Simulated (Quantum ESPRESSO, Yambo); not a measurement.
# TlTe (GaSe-type monolayer): G0W0 with Yambo, start to end, part 3 of 3

How does a plane-wave GW calculation on TlTe (GaSe-type monolayer) run from the first input to the gap?

Quantum ESPRESSO 7.5 and Yambo 5.3.0; PBE and many-body steps on it, plane waves. Known limits of the many-body steps: not at the basis limit; exchange with frozen shells missing; no spin-orbit coupling.

So far. Step 3 (Bands along the symmetry lines): The gap is 0.419 eV, +0.003 eV from the run before at this level. Step 4 (Empty states on the mesh, 6×6×1 mesh, 73 bands): On this mesh the gap is 0.454 eV. The earlier step found 0.416 eV, so this mesh misses an edge.

**6. Screening and self-energy, 6×6×1 mesh, 73 bands, screening to 54.4 eV**

Now the one-shot GW correction: screening in the RPA, then the self-energy of the levels asked for.

This step: G0W0 on PBE, plane waves, norm-conserving pseudopotentials.

Input file gw1.in:

```
HF_and_locXC
gw0
dyson
ppa
em1d
rim_cut
rim_w
RandQpts= 3000000
RandGvec= 100 RL
CUTGeo= "slab z"
RandGvecW= 9 RL
EXXRLvcs= 68 Ry
VXCRLvcs= 272 Ry
Chimod= "HARTREE"
% BndsRnXp
 1 | 73 |
%
NGsBlkXp= 4 Ry
% LongDrXp
 1 | 1 | 0 |
%
% GbndRnge
 1 | 73 |
%
DysSolver= "n"
ExtendOut
PPAPntXp= 27.21138 eV
% QPkrange
 1 | 7 | 25 | 31 |
%
```

Launch:

```console
OMP_NUM_THREADS=1 mpirun -n 4 yambo -F gw1.in -J gw1 -C gw1 > gw1.log
```

What it wrote:

```text
 Yambo, version 5.3.0

 [02] CORE Variables Setup
 =========================

  [... cell, symmetries and grids as in the set-up ...]

  [02.05] Energies & Occupations
  ==============================

  [X] === General ===
  [X] Electronic Temperature                        :  0.000000  0.000000 [eV K]
  [X] Bosonic    Temperature                        :  0.000000  0.000000 [eV K]
  [X] Finite Temperature mode                       : no
  [X] El. density                                   :  0.17073E+24 [cm-3]
  [X] Fermi Level                                   : -0.027259 [eV]

  [X] === Gaps and Widths ===
  [X] Conduction Band Min                           :  0.453506 [eV]
  [X] Valence Band Max                              :  0.000000 [eV]
  [X] Filled Bands                                  :  29
  [X] Empty Bands                                   :   30   73
  [X] Direct Gap                                    :  0.515210 [eV]
  [X] Direct Gap localized at k                     :  1
  [X] Indirect Gap                                  :  0.453506 [eV]
  [X] Indirect Gap between kpts                     :  2  1
  [X] Last valence band width                       :  1.022527 [eV]
  [X] 1st conduction band width                     :  0.894577 [eV]

 [03] Transferred momenta grid and indexing
 ==========================================

 IBZ Q-points                                      :   7
 BZ  Q-points                                      :   36

 K/Q-points units:
 rlu = crystal or reduced units; cc = cartesian coordinates; iku = interal k-units

 Q [1]          [rlu]:  0.000000  0.000000  0.000000
 Q [2]          [rlu]:  0.31824E-18  0.16667       0.0000
 Q [3]          [rlu]:  0.63647E-18  0.33333       0.0000
 Q [4]          [rlu]: -0.95471E-18 -0.50000       0.0000
 Q [5]          [rlu]:  0.166667  0.166667  0.000000
 Q [6]          [rlu]:  0.166667  0.333333  0.000000
 Q [7]          [rlu]:  0.333333  0.333333  0.000000

 [04] Coloumb potential Random Integration (RIM)
 ===============================================

 Performing RIM of v_slab

  [04.01] RIM initialization
  ==========================

  * Diagonal components only detected *

  8 x (sBL volume)        :  0.024045 [a.u.]
  sBZ random points       :  3000000
  Points outside the sBZ  :  24001124
  RL volume               :  0.108202 [a.u.]
  Integrated volume       :  0.108197 [a.u.]

  [04.02] RIM integrals
  =====================

  Gamma point sphere radius             :  0.033067 [a.u.]
  Points outside the sphere             :  2398760
  [Int_sBZ(q=0) 1/q^2]*(Vol_sBZ)^(-1/3) =:  7.534889
                                 should be <:  7.795600

  Summary of Coulomb integrals for non-metallic bands |Q|[au] RIM/Bare

  Q [1] 0.100000E-4 0.966557 * Q [2] 0.140828 1.019676
  Q [5] 0.243921 1.030836 * Q [3] 0.281655 1.027193
  Q [6] 0.372595 1.018754 * Q [4] 0.422483 1.014918
  Q [7] 0.487842 1.011628
  Non-periodic chartesian directions : none
  Optical renormalization            :  35.90480 [au]
  Polarizability dimension           : length

 [05] Coloumb potential CutOffslab
 =================================

 Cut directionsZ
 Slab Cutoff:Z
 Symmetry test passed : yes

 [06] Dipoles
 ============

  [06.01] Setup: observables and procedures
  =========================================

  [WARNING] [x,Vnl] slows the Dipoles computation. To neglect it rename the ns.kb_pp file

 [07] Dynamic Dielectric Matrix (PPA)
 ====================================

 [WR./gw1//ndb.pp]---------------------------------------------------------------
  Brillouin Zone Q/K grids (IBZ/BZ)                :    7   36    7   36
  RL vectors                                       :  25389 [WF]
  Coulomb cutoff potential                         : slab z
  Electronic Temperature                           :  0.000000 [K]
  Bosonic    Temperature                           :  0.000000 [K]
  PPA    diel. fun.  energies                      : Perdew, Burke & Ernzerhof(X)+Perdew, Burke & Ernzerhof(C)
  wavefunctions                                    : Perdew, Burke & Ernzerhof(X)+Perdew, Burke & Ernzerhof(C)
  Global Gauge                                     : length
  X matrix size                                    :   329
  X band range                                     :    1   73
  X e/h energy range                               : -1.000000 -1.000000 [eV]
  X Time ordering                                  : R
  X Hxc Kernel                                     : HARTREE
  X Drude frequency                                :  0.000000  0.000000
  X poles                                          :  100.0000 [o/o]
  RL vectors in the sum                            :  25389
  [r,Vnl] included                                 : yes
  Field direction                                  :  0.707107E-5  0.707107E-5   0.00000
  BZ energy Double Grid                            : no
  BZ energy DbGd points                            : 0
  BZ Q point size factor                           : -1.000000
  X Optical Averaged directions                    : none

 [08] Local Exchange-Correlation + Non-Local Fock
 ================================================

 [VXC] Plane waves :  173637
 [EXS] Plane waves :  21719

 QP @ state[ 1 ] K range:   1   7
 QP @ state[ 1 ] b range:  25  31

 [xc] Functional : Perdew, Burke & Ernzerhof(X)+Perdew, Burke & Ernzerhof(C)
 [xc] LIBXC used to calculate xc functional
  PP Number of Atomic Species                      :  2
  NLCC RL compoments                               :  173637
  PP Number of Atomic Species                      :  2
  NLCC RL compoments                               :  173637

 [xc] E_xc :  -33.01299 [Ha]
      E_xc :  -66.02599 [Ry]

  Local XC kind (lXC) : Perdew, Burke & Ernzerhof(X)+Perdew, Burke & Ernzerhof(C)
  Non-Local XC kind (nlXC) : Hartree-Fock

  Corrections @ K [1] :  [eV]
 <25|nlXC|25> = -14.44800  0.35657E-18 <25|lXC|25> = -11.97480  0.18882E-15
 <26|nlXC|26> = -14.44800 -0.51538E-17 <26|lXC|26> = -11.97479  0.000000
 <27|nlXC|27> = -14.48011  0.14833E-16 <27|lXC|27> = -12.13647  0.14161E-15
 <28|nlXC|28> = -14.48009  0.33941E-18 <28|lXC|28> = -12.13644  0.11801E-16
 <29|nlXC|29> = -12.97387 -0.11412E-16 <29|lXC|29> = -10.95254  0.94408E-16
 <30|nlXC|30> = -9.856360 -0.61038E-17 <30|lXC|30> = -11.13335  0.94408E-16
 <31|nlXC|31> = -7.326203  0.18482E-17 <31|lXC|31> = -9.829065  0.18882E-15

  Corrections @ K [2] :  [eV]
 <25|nlXC|25> = -13.59929 -0.54483E-17 <25|lXC|25> = -10.78151  0.000000
 <26|nlXC|26> = -13.75563  0.44607E-17 <26|lXC|26> = -11.00324  0.13276E-16
 <27|nlXC|27> = -14.27576 -0.16693E-16 <27|lXC|27> = -11.69451  0.000000
[...]
Corrections @ K [3] :  [eV]
[...]
Corrections @ K [4] :  [eV]
[...]
Corrections @ K [5] :  [eV]
[...]
Corrections @ K [6] :  [eV]
[...]
Corrections @ K [7] :  [eV]
[...]
<27|nlXC|27> = -13.72250  0.22031E-17 <27|lXC|27> = -10.54212  0.000000
 <28|nlXC|28> = -13.10797  0.18320E-17 <28|lXC|28> = -10.58078 -0.47204E-16
 <29|nlXC|29> = -14.06913 -0.22726E-17 <29|lXC|29> = -11.05207 -0.35403E-16
 <30|nlXC|30> = -9.706255  0.12120E-17 <30|lXC|30> = -11.88350  0.18882E-15
 <31|nlXC|31> = -5.275009  0.17227E-17 <31|lXC|31> = -8.213640  0.000000

  [08.01] Hartree-Fock occupations report
  =======================================

  [Hartree-Fock] === General ===
  [Hartree-Fock] Electronic Temperature             :  0.000000  0.000000 [eV K]
  [Hartree-Fock] Bosonic    Temperature             :  0.000000  0.000000 [eV K]
  [Hartree-Fock] Finite Temperature mode            : no
  [Hartree-Fock] El. density                        :  0.17073E+24 [cm-3]
  [Hartree-Fock] Fermi Level                        : -0.027259 [eV]

  [Hartree-Fock] === Gaps and Widths ===
  [Hartree-Fock] Conduction Band Min                :  1.730495 [eV]
  [Hartree-Fock] Valence Band Max                   : -2.083036 [eV]
  [Hartree-Fock] Filled Bands                       :  29
  [Hartree-Fock] Empty Bands                        :   30   73
  [Hartree-Fock] Direct Gap                         :  3.813531 [eV]
  [Hartree-Fock] Direct Gap localized at k          :  1
  [Hartree-Fock] Indirect Gap                       :  3.813531 [eV]
  [Hartree-Fock] Indirect Gap between kpts          :  1  1
  [Hartree-Fock] Last valence band width            :  1.956552 [eV]
  [Hartree-Fock] 1st conduction band width          :  1.686404 [eV]

 [09] Dyson equation: Newton solver
 ==================================

  [09.01] RIM-W interpolation
  ===========================

  [WARNING] RIM-W works only for 2D semiconductors with slab cutoff
  Found compatible q grid: 2D
  q_min[ 1 ]:  0.16667      0.11140E-11   0.0000     [rlu]
   0.166667  0.083333  0.000000 [iku]
  q_min[ 2 ]:  0.31824E-18  0.16667       0.0000     [rlu]
   0.84710E-11  0.16667       0.0000     [iku]
  G-vectors :   9
  G-vectors loaded:   63
  Number of interpolated frequencies:  2

  Evaluating coefficients q = 0
  Evaluating coefficients q = 0

  [09.02] RIM-W integrals
  =======================

  8 x (sBL volume)        :  0.024045 [a.u.]
  sBZ random points       :  3000000
  Points outside the sBZ  :  24001124
  RL volume               :  0.108202 [a.u.]
  Integrated volume       :  0.108197 [a.u.]

  [09.03] RIM integrals
  =====================

  Comparison between head Wc = W - v averages: < Wc > [au] RIM-W/RIM

   < -Wc [Q = 1] > 0.341105E-1 0.753021E-4 * < -Wc [Q = 2] > 0.004962 0.004827
   < -Wc [Q = 3] > 0.962767E-3 0.947421E-3 * < -Wc [Q = 4] > 0.333006E-3 0.329810E-3
   < -Wc [Q = 5] > 0.001385 0.001360 * < -Wc [Q = 6] > 0.472644E-3 0.468554E-3
   < -Wc [Q = 7] > 0.227369E-3 0.226166E-3

  Comparison between head Wc = W - v averages: < Wc > [au] RIM-W/RIM

   < -Wc [G = 1,G`=0] > 0.341105E-1 0.753021E-4 * < -Wc [G = 2,G`=0] >-0.001466 0.000000
   < -Wc [G = 3,G`=0] >-0.001466 0.000000 * < -Wc [G = 4,G`=0] >-0.105339E-3  0.00000
   < -Wc [G = 5,G`=0] >-0.105339E-3  0.00000 * < -Wc [G = 6,G`=0] > 0.161470E-3  0.00000
   < -Wc [G = 7,G`=0] > 0.161470E-3  0.00000 * < -Wc [G = 8,G`=0] >-0.265052E-5  0.00000
   < -Wc [G = 9,G`=0] >-0.265052E-5  0.00000

 [10] G0W0 (W PPA)
 =================

 [  GW  ] Bands range     :    1   73
 [GW/PPA] G damping       :  0.100000 [eV]

 QP @ state[ 1 ] K range:   1   7
 QP @ state[ 1 ] b range:  25  31

  Sc/G bands                                       :    1   73
  Sc/G damping                                     :  0.100000 ev
  Sc bands terminator                              : no
  Sx RL components                                 :  21719

  QP @ state[ 1 ] K range                          :   1   7
  QP @ state[ 1 ] b range                          :  25  31
  GF energies kind                                 : Perdew, Burke & Ernzerhof(X)+Perdew, Burke & Ernzerhof(C)
  GF WF`s kind                                     : Perdew, Burke & Ernzerhof(X)+Perdew, Burke & Ernzerhof(C)
  Xs energies kind                                 : Perdew, Burke & Ernzerhof(X)+Perdew, Burke & Ernzerhof(C)
  Xs WF`s kind                                     : Perdew, Burke & Ernzerhof(X)+Perdew, Burke & Ernzerhof(C)

 [14] Game Over & Game summary
```

This step gave:

```
G0W0 gap on the mesh                         : 1.224 eV
starting gap on the mesh                     : 0.4535 eV
k of the valence top                         : 0, 0.1667, 0
k of the conduction bottom                   : 0, 0, 0
least direct G0W0 gap on the computed points : 1.254 eV
Z at the valence top                         : 0.7273
Z at the conduction bottom                   : 0.7304
```

The gap on the mesh goes from 0.45 eV to 1.22 eV, a correction of +0.77 eV. The start differs from the 0.42 eV found before because the two sample other k points.

Limits: finite bands, cutoff and mesh; model gap, bands may invert with spin-orbit coupling; exchange with frozen shells missing; no spin-orbit coupling. v1 is the top filled band, c1 the lowest empty one. The levels before and after the correction (eV, zero at the valence-band top of each column):

```
           conduction bottom  valence top
Kohn-Sham               0.45         0.00
     G0W0               1.22         0.00
```

```
                    level  energy (eV)
Kohn-Sham            Γ v4       -0.436
Kohn-Sham         Γ v3-v2       -0.320
Kohn-Sham            Γ v1       -0.062
Kohn-Sham            Γ c1        0.454
Kohn-Sham            Γ c2        1.796
Kohn-Sham  (0 0.167 0) v4       -1.148
Kohn-Sham  (0 0.167 0) v3       -0.719
Kohn-Sham  (0 0.167 0) v2       -0.565
Kohn-Sham  (0 0.167 0) v1        0.000
Kohn-Sham  (0 0.167 0) c1        1.138
Kohn-Sham  (0 0.167 0) c2        2.417
     G0W0            Γ v4       -0.368
     G0W0         Γ v3-v2       -0.208
     G0W0            Γ v1       -0.030
     G0W0            Γ c1        1.224
     G0W0            Γ c2        2.581
     G0W0  (0 0.167 0) v4       -1.146
     G0W0  (0 0.167 0) v3       -0.687
     G0W0  (0 0.167 0) v2       -0.483
     G0W0  (0 0.167 0) v1        0.000
     G0W0  (0 0.167 0) c1        2.008
     G0W0  (0 0.167 0) c2        3.259
```

**7. Where the time went**

Times are wall times on the hardware named with each run, good to a factor of about two.

```csv
step,time,memory (GiB)
ground state,39 s,0.92
bands along the symmetry lines,21 s,0.7
empty states on the mesh,23 s,0.99
```

**8. Results**

| Property | Result |
| --- | --- |
| PBE gap | 0.42 eV, indirect |
| G0W0 gap on the mesh | 1.22 eV |
| G0W0 gap over the zone (rigid shift) | 1.19 eV |
| GW settings | 6×6×1 mesh, 73 bands, screening to 54.4 eV, Godby-Needs plasmon pole |
| known limits | not at the basis limit; exchange with frozen shells missing; no spin-orbit coupling |

What this shows: G0W0 moves the gap on the mesh from 0.45 eV to 1.22 eV (+0.77 eV), with Z of 0.73 and 0.73 at the edges. The mesh misses the band edges by 0.04 eV in all; a rigid shift gives 1.19 eV for the zone. The dearest step here is «screening and self-energy». Bands and cutoff are finite, so the gap is not at the basis limit. The miss can reach some tenths of an eV and take either sign; the mesh is an error of its own. Where an edge is built on 6p states of lead, bismuth or thallium, scalar-relativistic gaps usually stand too wide, by a few tenths to over one eV. The norm-conserving file of at least one element keeps a d shell over frozen s and p shells of the same row. Exchange with those shells is missing from the self-energy, an error of 0.3 to 0.9 eV in cases checked, whose sign depends on which edge lies on those atoms. The many-body steps are scalar-relativistic: spin-orbit coupling is not in them.

[Paths, hosts, dates, memory and timing lines, banners, echoed tables and standing remarks are left out of the program output.]

[Logs are printed without paths, hosts, clocks, repeated set-up lines and the standing remarks that a program may print on its own settings, such as how far it seeks lower states.]

[Runs of the session that timed out or met a known fault of the program may be left out.]

[Hosts, paths, dates, database ids (printed as entryN), source tags and the programs' standing remarks are cut or masked in the printed files.]
